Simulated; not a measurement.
# La2IClO2: complex band structure, part 4 of 4

Wanted: the relaxed cell of La2IClO2, its band edges and its decay constants. It is built by putting I for Br in the La2BrClO2 structure of space group P4mm, with the volume rescaled by atomic radii. The parent structure comes from the Materials Project.

PBE DFT, plane waves, PAW files (the session's first sound run).

So far, gap on the k-mesh (eV): step 3 (band edges, PBE) 3.39; step 6 (r2SCAN, cutoff 500 eV) 3.92.

The structure was built from a prototype and need not be the compound's stable phase.

**8. The same cell, other settings: output.transmission.temperature = 150.0**

This step: PBE DFT, plane waves, PAW files; complex bands by layer matching along the plane's normal; changed: output.transmission.temperature = 150.0.

This run repeats an earlier one, its twin (the complex run, plane (001)), with one setting changed (output.transmission.temperature; files written aside). It is meant to test how the leads' temperature enters. Where the input is shown as a difference, that is against the step before, not the twin.

input.yaml reads:

```yaml
crystal:
  lattice:
    - [4.113084965, 0.0, 0.0]
    - [0.0, 4.113084965, 0.0]
    - [0.0, 0.0, 8.695361115]
  atoms:
    - { symbol: La, position: [0.0, 0.0, 0.127702353] }
    - { symbol: La, position: [0.5, 0.5, 0.8478486482] }
    - { symbol: I, position: [0.5, 0.5, 0.3527505479] }
    - { symbol: Cl, position: [0.0, 0.0, 0.6908608981] }
    - { symbol: O, position: [0.5, 0.0, 0.9904187764] }
    - { symbol: O, position: [0.0, 0.5, 0.9904187764] }
kpoints:
  mp_grid: { grid: [6, 6, 4] }
scf:
  occupations: { method: fixed }
hamiltonian:
  xc: pbe
output:
  eigenvalues: true
  transmission:
    leads: [[0, 0]]
    kpoints: [[0.0, 0.0], [0.5, 0.0]]
    e_range: [-1.0, 4.39]
    de: 0.13
    temperature: 150.0
```

The run is started by

```
$ dft run input.yaml --threads 2 --pin off --max-ram 4096MiB --backend cpu --events-out ev --progress --plain --runs-dir out
```

Numbers of over 12 decimals in the logs are rounded to 6 here.

Log:

```text
[...]
Crystal: 6 atoms, lattice volume = 147.103 Å³
Basis set: ecut = 420 eV, 2869 PW (Γ)
Bands: 35, of which v1, the nominal top of the filled ones, is band 29 counted from 1 (28 counted from 0)
Symmetry: 8 space group operations
[...]
k-points: 30 of 144 (time reversal used)
[...]
SCF iter   1: F=—  HF=-22240.246517 eV  |F-HF|=—  |Δ(HF+E_count)|=         —  Δρ=1.95e-3  dr2=4.34e-3  ethr=1.77e-3  ⟨swp⟩=5.7  Hψ=4010  notcnv=0  defer=55
[...]
SCF iter   8: F=-22240.247305 eV  HF=-22240.247305 eV  |F-HF|=1.20e-9  |Δ(HF+E_count)|=   3.30e-8  Δρ=1.35e-6  dr2=4.71e-9  ethr=1.72e-10  ⟨swp⟩=14.9  Hψ=4871  notcnv=0
SCF 1 converged in 8 iterations: F = -22240.247305 eV  dr2 = 4.71e-9
[...]
transmission: 11 of 22 steps passed
transmission: 22 of 22 steps passed
SCF converged after 8 iterations
Free energy (F): -22240.247305 eV
[...]
Internal energy: -22240.247305 eV  (E = F + TS)
E sigma→0 (E₀):  -22240.247305 eV
Fermi energy:    6.964520 eV
[...]
--- Band table (eV; the first three rows and the last of 30) ---
  k-point 0: bands = [... 25 lower, 5.7906, 6.5435, 6.9645, 6.9645, 10.3504, 10.7797, 10.9079, 11.0132, ... 2 higher]
  k-point 1: bands = [... 25 lower, 5.8306, 6.3090, 6.9381, 6.9381, 10.3760, 10.7622, 10.9080, 10.9987, ... 2 higher]
  k-point 2: bands = [... 25 lower, 5.8704, 5.9035, 6.9103, 6.9103, 10.4046, 10.7418, 10.9080, 10.9944, ... 2 higher]
  k-point 29: bands = [... 25 lower, 5.7061, 5.7433, 5.7433, 6.2639, 10.9488, 10.9774, 10.9774, 11.0347, ... 2 higher]
--- Transmission ---
  basis      : 145 plane waves across, 11 finite elements along
  points     : 2, as listed
[...]
channels       : 0.000000e0 a spin
[...]
slowest decay  : 0.3538 /Å at (0.0000, 0.0000)
```

The job ended after 6 s (2 threads of AMD EPYC 9R45, shared host; peak memory 0.67 GiB; 12 s of CPU time).

This step gave:

```yaml
free_energy: -22240.2473 eV
fermi_energy: 6.965 eV
gap_on_the_k_mesh: 3.386 eV
level_to_which_the_leads_are_filled: 1.693 eV from the Fermi level
decay_constant_at_the_filling_level_zone_centre: 0.3538 Å⁻¹
decay_constant_at_the_filling_level_slowest_listed_point: 0.3538 Å⁻¹
```

K parallel (0, 0); values up to 1.5 1/Å, a degenerate pair printed once or twice; energies at which all values exceed this have no row. Im kz of the slowest decaying states against energy, zero at the highest filled level on the SCF mesh:

```
energy (eV)  decay 1 (Å⁻¹)  decay 2 (Å⁻¹)  decay 3 (Å⁻¹)  decay 4 (Å⁻¹)
      -1.00          0.214          0.930           1.08           1.10
      -0.74          0.321          0.921           1.07           1.09
      -0.61          0.336          0.916           1.01           1.09
      -0.35         0.0941          0.322          0.904          0.953
      -0.09          0.164          0.194          0.889          0.908
       0.04          0.185          0.224          0.881          0.888
       0.30          0.268          0.394          0.851          0.863
       0.43          0.284          0.441          0.834          0.853
       0.69          0.311          0.506          0.801          0.832
       0.95          0.329          0.550          0.769          0.809
       1.08          0.336          0.568          0.754          0.797
       1.34          0.347          0.596          0.723          0.770
       1.60          0.352          0.616          0.693          0.739
       1.73          0.354          0.624          0.678          0.723
       1.99          0.354          0.637          0.647          0.687
       2.25          0.350          0.616          0.644          0.646
       2.38          0.346          0.600          0.622          0.646
       2.64          0.337          0.567          0.568          0.646
       2.90          0.323          0.495          0.533          0.641
       3.03          0.315          0.446          0.515          0.636
       3.29          0.276          0.293          0.477          0.619
       3.42          0.279          0.457          0.607          0.886
       3.68          0.230          0.242          0.414          0.565
       3.94          0.177          0.377          0.391          0.473
       4.07         0.0444          0.267          0.323          0.519
       4.33         0.0417          0.194          0.238          0.409
```

K parallel (0.5, 0); values up to 1.5 1/Å, a degenerate pair printed once or twice; energies at which all values exceed this have no row. Im kz of the slowest decaying states against energy, zero at the highest filled level on the SCF mesh:

```
energy (eV)  decay 1 (Å⁻¹)  decay 2 (Å⁻¹)  decay 3 (Å⁻¹)  decay 4 (Å⁻¹)
      -1.00          0.217          0.264          0.625          0.670
      -0.74          0.204          0.355          0.591          0.710
      -0.61          0.306          0.383          0.567          0.726
      -0.35          0.413          0.425          0.489          0.749
      -0.09         0.0896          0.457          0.488          0.765
       0.04          0.390          0.470          0.523          0.772
       0.30          0.493          0.517          0.602          0.761
       0.43          0.503          0.547          0.686          0.785
       0.69          0.521          0.586          0.691          0.789
       0.95          0.536          0.610          0.693          0.791
       1.08          0.544          0.618          0.692          0.790
       1.34          0.558          0.629          0.690          0.783
       1.60          0.574          0.635          0.685          0.752
       1.73          0.584          0.637          0.682          0.734
       1.99          0.591          0.617          0.636          0.678
       2.25          0.547          0.632          0.634          0.765
       2.38          0.528          0.626          0.629          0.759
       2.64          0.493          0.609          0.620          0.747
       2.90          0.458          0.588          0.607          0.731
       3.03          0.439          0.575          0.599          0.723
       3.29          0.399          0.547          0.578          0.703
       3.42          0.376          0.530          0.565          0.691
       3.68          0.309          0.486          0.525          0.664
       3.94          0.171          0.433          0.632          0.700
       4.07          0.208          0.269          0.285          0.483
       4.33          0.255          0.409          0.479          0.524
```

The temperature enters the conductance and not T(E) itself. No conductance was computed here for it to change.

**9. The same cell, other settings: scf.mixing.preconditioner = "kerker_dos"**

This step: PBE DFT, plane waves, PAW files; complex bands by layer matching along the plane's normal; changed: scf.mixing.preconditioner = "kerker_dos".

This run repeats an earlier one, its twin (the complex run, plane (001)), with one setting changed (scf.mixing.preconditioner; files written aside). It is meant to test whether the numerical route changes the result or only the time. Where the input is shown as a difference, that is against the step before, not the twin.

Edit input.yaml of step 8 so:

```diff
@@ -16,2 +16,3 @@
   occupations: { method: fixed }
+  mixing: { preconditioner: kerker_dos }
 hamiltonian:
@@ -25,2 +26 @@
     de: 0.13
-    temperature: 150.0
```

Log:

```text
[...]
Crystal: 6 atoms, lattice volume = 147.103 Å³
Basis set: ecut = 420 eV, 2869 PW (Γ)
Bands: 35, of which v1, the nominal top of the filled ones, is band 29 counted from 1 (28 counted from 0)
Symmetry: 8 space group operations
[...]
k-points: 30 of 144 (time reversal used)
[...]
SCF iter   1: F=—  HF=-22240.246517 eV  |F-HF|=—  |Δ(HF+E_count)|=         —  Δρ=1.95e-3  dr2=4.34e-3  ethr=1.77e-3  ⟨swp⟩=5.7  Hψ=4010  notcnv=0  defer=55
[...]
SCF iter  10: F=-22240.247305 eV  HF=-22240.247305 eV  |F-HF|=8.40e-9  |Δ(HF+E_count)|=   6.27e-8  Δρ=2.11e-6  dr2=2.69e-8  ethr=1.72e-10  ⟨swp⟩=14.7  Hψ=4972  notcnv=0
SCF 1 converged in 10 iterations: F = -22240.247305 eV  dr2 = 2.69e-8
[...]
transmission: 11 of 22 steps passed
transmission: 22 of 22 steps passed
SCF converged after 10 iterations
Free energy (F): -22240.247305 eV
[...]
Internal energy: -22240.247305 eV  (E = F + TS)
E sigma→0 (E₀):  -22240.247305 eV
Fermi energy:    6.964557 eV
[...]
--- Band table (eV; the first three rows and the last of 30) ---
  k-point 0: bands = [... 25 lower, 5.7905, 6.5435, 6.9646, 6.9646, 10.3503, 10.7797, 10.9078, 11.0132, ... 2 higher]
  k-point 1: bands = [... 25 lower, 5.8305, 6.3090, 6.9381, 6.9381, 10.3759, 10.7622, 10.9079, 10.9986, ... 2 higher]
  k-point 2: bands = [... 25 lower, 5.8704, 5.9035, 6.9103, 6.9103, 10.4045, 10.7417, 10.9079, 10.9944, ... 2 higher]
  k-point 29: bands = [... 25 lower, 5.7061, 5.7432, 5.7432, 6.2639, 10.9488, 10.9773, 10.9773, 11.0346, ... 2 higher]
--- Transmission ---
  basis      : 145 plane waves across, 11 finite elements along
  points     : 2, as listed
[...]
channels       : 0.000000e0 a spin
[...]
slowest decay  : 0.3538 /Å at (0.0000, 0.0000)
```

The job ended after 6.2 s (2 threads; peak memory 0.65 GiB; 12 s of CPU time).

K parallel (0, 0); values up to 1.5 1/Å, a degenerate pair printed once or twice; energies at which all values exceed this have no row. Im kz of the slowest decaying states against energy, zero at the highest filled level on the SCF mesh:

```
energy (eV)  decay 1 (Å⁻¹)  decay 2 (Å⁻¹)  decay 3 (Å⁻¹)  decay 4 (Å⁻¹)
      -1.00          0.214          0.930           1.08           1.10
      -0.61          0.336          0.916           1.01           1.09
      -0.22          0.155          0.282          0.896          0.929
       0.04          0.185          0.224          0.881          0.888
       0.17          0.248          0.326          0.869          0.872
       0.56          0.299          0.477          0.817          0.843
       0.95          0.329          0.550          0.769          0.809
       1.34          0.347          0.596          0.723          0.769
       1.60          0.352          0.616          0.693          0.739
       1.99          0.354          0.637          0.647          0.687
       2.38          0.346          0.600          0.622          0.646
       2.77          0.331          0.534          0.551          0.645
       3.16          0.305          0.381          0.496          0.629
       3.55          0.226          0.263          0.436          0.589
       3.94          0.177          0.378          0.391          0.473
       4.33         0.0597          0.194          0.238          0.409
```

K parallel (0.5, 0); values up to 1.5 1/Å, a degenerate pair printed once or twice; energies at which all values exceed this have no row. The Im kz of the slowest decaying states by energy, zero at the highest filled level on the SCF mesh:

```
energy (eV)  decay 1 (Å⁻¹)  decay 2 (Å⁻¹)  decay 3 (Å⁻¹)  decay 4 (Å⁻¹)
      -1.00          0.217          0.264          0.625          0.670
      -0.61          0.306          0.383          0.567          0.726
      -0.22          0.412          0.442          0.452          0.758
       0.04          0.390          0.470          0.523          0.772
       0.17          0.472          0.482          0.559          0.777
       0.56          0.512          0.569          0.689          0.787
       0.95          0.536          0.610          0.693          0.791
       1.34          0.558          0.629          0.690          0.783
       1.60          0.574          0.635          0.685          0.752
       1.99          0.591          0.617          0.636          0.678
       2.38          0.528          0.626          0.629          0.759
       2.77          0.475          0.599          0.614          0.739
       3.16          0.420          0.562          0.590          0.713
       3.55          0.348          0.510          0.548          0.679
       3.94          0.173          0.433          0.632          0.700
       4.33          0.255          0.409          0.479          0.524
```

The least decay constant is 0.354 Å⁻¹ against 0.354 Å⁻¹ in the twin: no change within 1 %.

**10. Results**

```json
{
  "band gap": "3.39 eV",
  "least decay constant at mid-gap, normal to (001)": "0.354 Å⁻¹",
  "least decay constant at mid-gap, normal to (100)": "0.262 Å⁻¹",
  "least decay constant, r2SCAN": "0.379 Å⁻¹"
}
```

In words: With PBE, the slowest decay at the wavevectors tried is κ = 0.262 Å⁻¹, normal to (100). Through such a film the transmission near mid-gap falls as exp(−2κd), a factor of ten every 4.4 Å. The decay depends on direction: 1.3 times faster normal to (001). A free electron under a barrier of half the gap would need a mass of 0.15 mₑ to decay at this rate. With r2SCAN the gap goes from 3.39 to 3.92 eV and the decay constant, over the first 2 listed wavevectors, from 0.354 to 0.379 Å⁻¹. The compound is made up by substitution; its stability against other phases and against distortions of the cell's symmetry was not tested. A semilocal functional narrows gaps, while spin-orbit coupling, left out here, narrows them in compounds of heavy elements, so the error in κ can go either way.

[Logs are printed without paths, hosts, clocks, repeated set-up lines and the standing remarks that a program may print on its own settings, such as how far it seeks lower states.]

[Hosts, paths, dates, database ids (printed as entryN), source tags and the programs' standing remarks are cut or masked in the printed files.]

[New means built here by substitution; the compound itself may be known and measured.]
